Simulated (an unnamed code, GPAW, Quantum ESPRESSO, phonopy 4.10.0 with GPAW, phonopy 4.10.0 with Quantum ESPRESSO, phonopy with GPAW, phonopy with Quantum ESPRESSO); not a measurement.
## LiBiS3 (Pm-3m): zone-centre modes from displaced atoms

Wanted: relaxed cell and Γ modes of LiBiS3 (Pm-3m), from more than one program.

Main program and level: Quantum ESPRESSO 7.5; DFT LDA, scalar-relativistic, plane waves, JTH PAW pseudopotentials (first level).

Most raw output is cut from this account.

The structure was built from a prototype and need not be the compound's stable phase.

### 1. Set-up

It takes space group Pm-3m (No. 221, cubic). The conventional cell has a = 5.096 Å, b = 5.096 Å, c = 5.096 Å, α = 90.00°, β = 90.00°, γ = 90.00°. Nearest to Li lie 12 S at 3.60 Å. Nearest to Bi lie 6 S at 2.55 Å. Nearest to S lie 2 Bi at 2.55 Å. Farther neighbours and most contacts between anions are not listed.

### 2. A probe with smearing

A cheap run with smearing and empty bands tells whether the crystal has a gap, which sets the smearing width and the k meshes later on.

This step: DFT LDA, scalar-relativistic, plane waves, PAW; PAW set soft_1 (unnamed code).

File input.yaml:

```yaml
crystal:
  lattice:
    - [5.096, 0.0, 0.0]
    - [0.0, 5.096, 0.0]
    - [0.0, 0.0, 5.096]
  atoms:
    - { symbol: Li, position: [0.0, 0.0, 0.0] }
    - { symbol: Bi, position: [0.5, 0.5, 0.5] }
    - { symbol: S, position: [0.5, 0.5, 0.0] }
    - { symbol: S, position: [0.5, 0.0, 0.5] }
    - { symbol: S, position: [0.0, 0.5, 0.5] }
kpoints:
  mp_grid: { grid: [4, 4, 4] }
hamiltonian:
  xc: lda
  pseudopotentials: { kind: paw, paw: { folder: soft_1 }, xc_functional: pbe }
scf:
  occupations: { method: gaussian, width: 0.1 }
output:
  forces: true
  stress: true
  eigenvalues: true
```

The run is started by

```
$ dft run input.yaml --threads 4 --pin off --max-ram 9216MiB --backend cpu --events-out ev --progress --plain --runs-dir out
```

Run time: 0.59 s. Hardware: 4 threads of Arm Neoverse V2, shared host; peak memory 0.36 GiB.

Numbers from this step:

```yaml
pressure: 0.4014 GPa
volume_per_atom: 26.47 Å³
gap_on_the_k_mesh: 0 eV
```

No gap opens on this mesh, so smearing is kept; the start stands at 0.40 GPa.

### 3. The level's own cell, Quantum ESPRESSO LDA

A level has its own equilibrium cell, which is sought here; levels that aren't relaxed below take the first one's cell. Plane waves with JTH PAW potentials: the basis doesn't move with the atoms and converges with the cutoff.

This step: DFT LDA, scalar-relativistic, plane waves, JTH PAW pseudopotentials (Quantum ESPRESSO 7.5).

File relax.py:

```python
import os
import numpy as np
from ase.io import read, write
from ase.calculators.espresso import Espresso, EspressoProfile
from ase.constraints import FixSymmetry
from ase.optimize import BFGS
from ase.filters import FrechetCellFilter

def calculator(label):
    return Espresso(profile=EspressoProfile(command='mpirun -n 4 pw.x -nk 4', pseudo_dir=os.path.abspath('pseudo')), directory=label,
                    pseudopotentials={'Li': 'Li.upf', 'Bi': 'Bi.upf', 'S': 'S.upf'}, kpts=(8, 8, 8),
                    input_data=dict(ecutwfc=68.0, ecutrho=340.0, occupations='smearing', smearing='fd', degauss=0.00735, conv_thr=1e-10,
                                    mixing_beta=0.7, electron_maxstep=200, tprnfor=True, tstress=True, disk_io='none'))

atoms = read('POSCAR')
atoms.set_constraint(FixSymmetry(atoms, symprec=1e-3))
atoms.calc = calculator('relax')
opt = BFGS(FrechetCellFilter(atoms), trajectory='relax.traj')
if not opt.run(fmax=0.002, steps=80):
    raise RuntimeError('relaxation not converged')
print('cell', atoms.cell.cellpar().round(4), 'volume per atom', round(atoms.get_volume() / len(atoms), 4))
```

File POSCAR:

```
Li Bi S 
 1.0000000000000000
     5.0960000000000001    0.0000000000000000    0.0000000000000000
     0.0000000000000000    5.0960000000000001    0.0000000000000000
     0.0000000000000000    0.0000000000000000    5.0960000000000001
 Li  Bi  S  
   1   1   3
Direct
  0.0000000000000000  0.0000000000000000  0.0000000000000000
  0.5000000000000000  0.5000000000000000  0.5000000000000000
  0.5000000000000000  0.5000000000000000  0.0000000000000000
  0.5000000000000000  0.0000000000000000  0.5000000000000000
  0.0000000000000000  0.5000000000000000  0.5000000000000000
```

The run is started by

```
$ python relax.py
```

The steps of the relaxation:

```tsv
step	energy less that of the first step (eV)	volume (Å³)
1	0.0000	132.34
2	-0.0020	132.58
3	-0.0154	135.87
4	-0.0155	136.12
```

```tsv
conventional cell, symmetrised	before	after	change
a (Å)	5.096	5.144	+0.9 %
b (Å)	5.096	5.144	+0.9 %
c (Å)	5.096	5.144	+0.9 %
volume (Å³/atom)	26.47	27.22	+2.9 %
```

Final coordinates:

```
CELL_PARAMETERS angstrom
5.14409 0.00000 0.00000
0.00000 5.14409 0.00000
0.00000 0.00000 5.14409
ATOMIC_POSITIONS crystal
Li 0.00000 0.00000 0.00000
Bi 0.50000 0.50000 0.50000
S 0.50000 0.50000 0.00000
S 0.50000 0.00000 0.50000
S 0.00000 0.50000 0.50000
```

Numbers from this step:

- volume per atom: 27.22 Å³

The cutoff is raised for this step, since the stress converges more slowly than the forces and a low one would shrink the cell.

### 4. Forces on displaced atoms, Quantum ESPRESSO LDA (own cell)

At the zone centre all cells move alike, so single atoms of the unit cell are moved, by 0.01 Å along the few directions that symmetry leaves unlike.

File forces.py:

```python
import os
import numpy as np
from ase.io import read, write
from ase.calculators.espresso import Espresso, EspressoProfile
from glob import glob

def calculator(label):
    return Espresso(profile=EspressoProfile(command='mpirun -n 4 pw.x -nk 4', pseudo_dir=os.path.abspath('pseudo')), directory=label,
                    pseudopotentials={'Li': 'Li.upf', 'Bi': 'Bi.upf', 'S': 'S.upf'}, kpts=(8, 8, 8),
                    input_data=dict(ecutwfc=50.0, ecutrho=250.0, occupations='smearing', smearing='fd', degauss=0.00735, conv_thr=1e-10,
                                    mixing_beta=0.7, electron_maxstep=200, tprnfor=True, tstress=False, disk_io='none'))

forces = []
for name in sorted(glob('POSCAR-*')):
    atoms = read(name, format='vasp')
    atoms.calc = calculator(name.replace('POSCAR', 'disp'))
    forces.append(atoms.get_forces())
    print(name, 'energy', round(atoms.get_potential_energy(), 6), 'eV  largest force', round(float(abs(forces[-1]).max()), 5), 'eV/A', flush=True)
np.save('forces.npy', np.array(forces))
```

File POSCAR:

```
Li Bi S 
 1.0000000000000000
     5.1440939999999982    0.0000000000000000    0.0000000000000000
     0.0000000000000000    5.1440939999999982    0.0000000000000000
     0.0000000000000000    0.0000000000000000    5.1440939999999982
 Li  Bi  S  
   1   1   3
Direct
  0.0000000000000000  0.0000000000000000  0.0000000000000000
  0.5000000000000000  0.5000000000000000  0.5000000000000000
  0.5000000000000000  0.5000000000000000  0.0000000000000000
  0.5000000000000000  0.0000000000000000  0.5000000000000000
  0.0000000000000000  0.5000000000000000  0.5000000000000000
```

File displace.py:

```python
import phonopy
from phonopy.interface.calculator import read_crystal_structure, write_supercells_with_displacements

cell, info = read_crystal_structure('POSCAR', interface_mode='vasp')
ph = phonopy.Phonopy(cell, supercell_matrix=[1, 1, 1], primitive_matrix='P')
ph.generate_displacements(distance=0.01)
write_supercells_with_displacements('vasp', ph.supercell, ph.supercells_with_displacements)
ph.save('phonopy_disp.yaml')
print(len(ph.supercells_with_displacements), 'displaced supercells of', len(ph.supercell), 'atoms')
```

The run is started by

```
$ python displace.py
$ python forces.py
```

The largest force components lie between 0.0072 and 0.062 eV/Å. The forces are taken at 50 Ry, well under the cutoff of the relaxation, so they carry a larger basis error.

### 5. From forces to phonons, Quantum ESPRESSO LDA (own cell)

Forces over shifts give the constants, symmetry fills in the rest, and the drift of the forces is removed so that the acoustic modes vanish at Γ.

File phonons.py:

```python
import numpy as np
import phonopy

ph = phonopy.load('phonopy_disp.yaml', produce_fc=False, is_nac=False)
f = np.load('forces.npy')
ph.forces = f - f.mean(axis=1, keepdims=True)
ph.produce_force_constants()
ph.symmetrize_force_constants()
ph.run_qpoints([[0, 0, 0]])
print('THz', np.round(ph.qpoints.frequencies[0], 3))
ph.set_irreps([0, 0, 0], degeneracy_tolerance=0.05)
ph.show_irreps()
```

The run is started by

```
$ python phonons.py
```

Numbers from this step:

- highest optical zone-centre mode (no LO-TO term): 264.7 cm⁻¹
- lowest optical zone-centre mode: -187.5 cm⁻¹

No LO-TO term; unit eigenvectors of the mass-weighted matrix. Modes at Γ, with each element's share of the kinetic energy (negative means imaginary):

```tsv
mode	frequency (cm⁻¹)	symmetry	Li %	Bi %	S %
1	-187.5	T1u	78	1	21
2	-187.5	T1u	78	1	21
3	-187.5	T1u	78	1	21
4	-95.1	T2u	0	0	100
5	-95.1	T2u	0	0	100
6	-95.1	T2u	0	0	100
7	-56.6	T1u	20	23	58
8	-56.6	T1u	20	23	58
9	-56.6	T1u	20	23	58
10	0.0	T1u	2	67	31
11	0.0	T1u	2	67	31
12	0.0	T1u	2	67	31
13	264.7	T1u	0	10	90
14	264.7	T1u	0	10	90
15	264.7	T1u	0	10	90
```

Displacements in mode 1 (-187.5 cm⁻¹), the largest set to 1:
```
Li1  0.00  0.25  1.00
Bi2  0.00  0.00  0.02
S3   0.00 -0.04  0.01
S4   0.00  0.00 -0.17
S5   0.00 -0.04 -0.17
```

Displacements in mode 7 (-56.6 cm⁻¹), the largest set to 1:
```
Li1  0.07  1.00 -0.29
Bi2 -0.01 -0.20  0.06
S3   0.04  0.56  0.02
S4   0.04 -0.06 -0.17
S5   0.00  0.56 -0.17
```

The lowest optical mode at Γ is imaginary, 187i cm⁻¹.

### 6. Forces on displaced atoms, GPAW LDA

Plane waves don't move with the atoms and converge with the cutoff; the PAW setups add fixed atomic parts.

This step: DFT LDA, scalar-relativistic, plane waves, GPAW PAW setups (GPAW 26.7.0).

File forces.py:

```python
import os
import numpy as np
from ase.io import read, write
from gpaw import GPAW, PW, FermiDirac
from glob import glob
from ase.parallel import parprint, world

def calculator(label):
    return GPAW(mode=PW(650), xc='LDA', kpts={'size': (8, 8, 8), 'gamma': True}, occupations=FermiDirac(0.1),
                convergence={'forces': 1e-4, 'density': 1e-7}, maxiter=200, txt=label + '.txt')

forces = []
for name in sorted(glob('POSCAR-*')):
    atoms = read(name, format='vasp')
    atoms.calc = calculator(name.replace('POSCAR', 'disp'))
    forces.append(atoms.get_forces())
    parprint(name, 'energy', round(atoms.get_potential_energy(), 6), 'eV  largest force', round(float(abs(forces[-1]).max()), 5), 'eV/A', flush=True)
if world.rank == 0:
    np.save('forces.npy', np.array(forces))
```

POSCAR is that of step 4.

displace.py is that of step 4.

The run is started by

```
$ python displace.py
$ mpirun -n 4 gpaw python forces.py
```

Numbers from this step:

| Property | Result |
| --- | --- |
| net force left over, by displaced cell | 0, 0, 0 eV/Å |

The largest force components lie between 0.0071 and 0.060 eV/Å.

### 7. From forces to phonons, GPAW LDA

phonons.py is that of step 5.

The run is started by

```
$ python phonons.py
```

Worked out from the results:

```
highest optical zone-centre mode (no LO-TO term) : 261.4 cm⁻¹
```

No LO-TO term; unit eigenvectors of the mass-weighted matrix. Modes at Γ, with each element's share of the kinetic energy (negative means imaginary):

```tsv
mode	frequency (cm⁻¹)	symmetry	Li %	Bi %	S %
1	-187.5	T1u	78	1	21
2	-187.5	T1u	78	1	21
3	-187.5	T1u	78	1	21
4	-94.8	T2u	0	0	100
5	-94.8	T2u	0	0	100
6	-94.8	T2u	0	0	100
7	-55.7	T1u	19	23	58
8	-55.7	T1u	19	23	58
9	-55.7	T1u	19	23	58
10	0.0	T1u	2	67	31
11	0.0	T1u	2	67	31
12	0.0	T1u	2	67	31
13	261.4	T1u	0	9	90
14	261.4	T1u	0	9	90
15	261.4	T1u	0	9	90
```

The highest optical mode goes from 265 cm⁻¹ in the first level to 261 cm⁻¹ in the same cell.

### 8. The two compared: Quantum ESPRESSO LDA JTH PAW 50 (own cell) and GPAW LDA 650

Both runs label their modes, so like is set beside like.

Worked out from the results:

```
root-mean-square difference : 1.74 cm⁻¹
largest difference          : 3.35 cm⁻¹
```

Optical modes, paired by symmetry label. Frequencies side by side, by row:

```tsv
q (reciprocal lattice)	mode	Quantum ESPRESSO LDA JTH PAW 50 (own cell) (cm⁻¹)	GPAW LDA 650 (cm⁻¹)
0 0 0	1	-187.5	-187.5
0 0 0	2	-187.5	-187.5
0 0 0	3	-187.5	-187.5
0 0 0	4	-95.09	-94.75
0 0 0	5	-95.09	-94.75
0 0 0	6	-95.09	-94.75
0 0 0	7	-56.58	-55.72
0 0 0	8	-56.58	-55.72
0 0 0	9	-56.58	-55.72
0 0 0	13	264.7	261.4
0 0 0	14	264.7	261.4
0 0 0	15	264.7	261.4
```

The largest difference on the solved modes is 3.4 cm⁻¹, 1.3 % of the first level's highest frequency, on a mode that goes from 265 to 261 cm⁻¹.

### 9. All levels side by side

Results are set side by side.

Optical modes at the zone centre, no LO-TO term. Levels:

```tsv
level	volume (Å³/atom)	highest (cm⁻¹)	median (cm⁻¹)	lowest optical (cm⁻¹)	imaginary modes
Quantum ESPRESSO LDA JTH PAW 50 (own cell)	27.22	264.7	-75.8	-187.5	9
GPAW LDA 650	27.22	261.4	-75.2	-187.5	9
```

The highest mode spans 261.4 to 264.7 cm⁻¹ over the rows.

### 10. Results

```yaml
space_group_after_relaxation: Pm-3m
highest_and_lowest_optical_mode_quantum_espresso_lda_jth_paw_50_own_cell: 265 and -188 cm⁻¹
highest_and_lowest_optical_mode_gpaw_lda_650: 261 and -188 cm⁻¹
highest_optical_zone_centre_mode_no_lo_to_term_first_level: 264.7 cm⁻¹
```

**Reading.** With Quantum ESPRESSO LDA the optical modes of LiBiS3 at the zone centre run from 187i to 265 cm⁻¹, so the structure is a saddle point at this level. In the first level's cell, GPAW LDA 650 misses Quantum ESPRESSO LDA JTH PAW 50 by 0.66 % of its highest frequency (root mean square). Imaginary modes count as negative numbers here; near zero a small change of the force constants moves a frequency far, so these shares overstate differences in soft modes and another measure could rank the levels otherwise. Every level has imaginary modes at the zone centre, so this structure is a saddle point. These are harmonic frequencies at zero temperature: anharmonic shifts and linewidths and thermal expansion are left out. Spin-orbit coupling is left out, which can matter for the heavy elements here. The functional closes or nearly closes the gap here, so the crystal was run with smearing as for a metal, whatever it is in nature. The unnamed code's run uses PAW files made for PBE under another functional. The structure is a hypothetical one, built on a prototype. The electrons are smeared by 0.1 eV in the forces, which acts like an electron temperature; in a metal or semimetal, modes can move by several per cent with it and with the k mesh.

[Host names and launcher messages were left out of these logs when they were recorded.]

[Logs are printed without paths, hosts, clocks, repeated set-up lines and the standing remarks that a program may print on its own settings, such as how far it seeks lower states.]

[Hosts, paths, dates, database ids (printed as entryN), source tags and the programs' standing remarks are cut or masked in the printed files.]
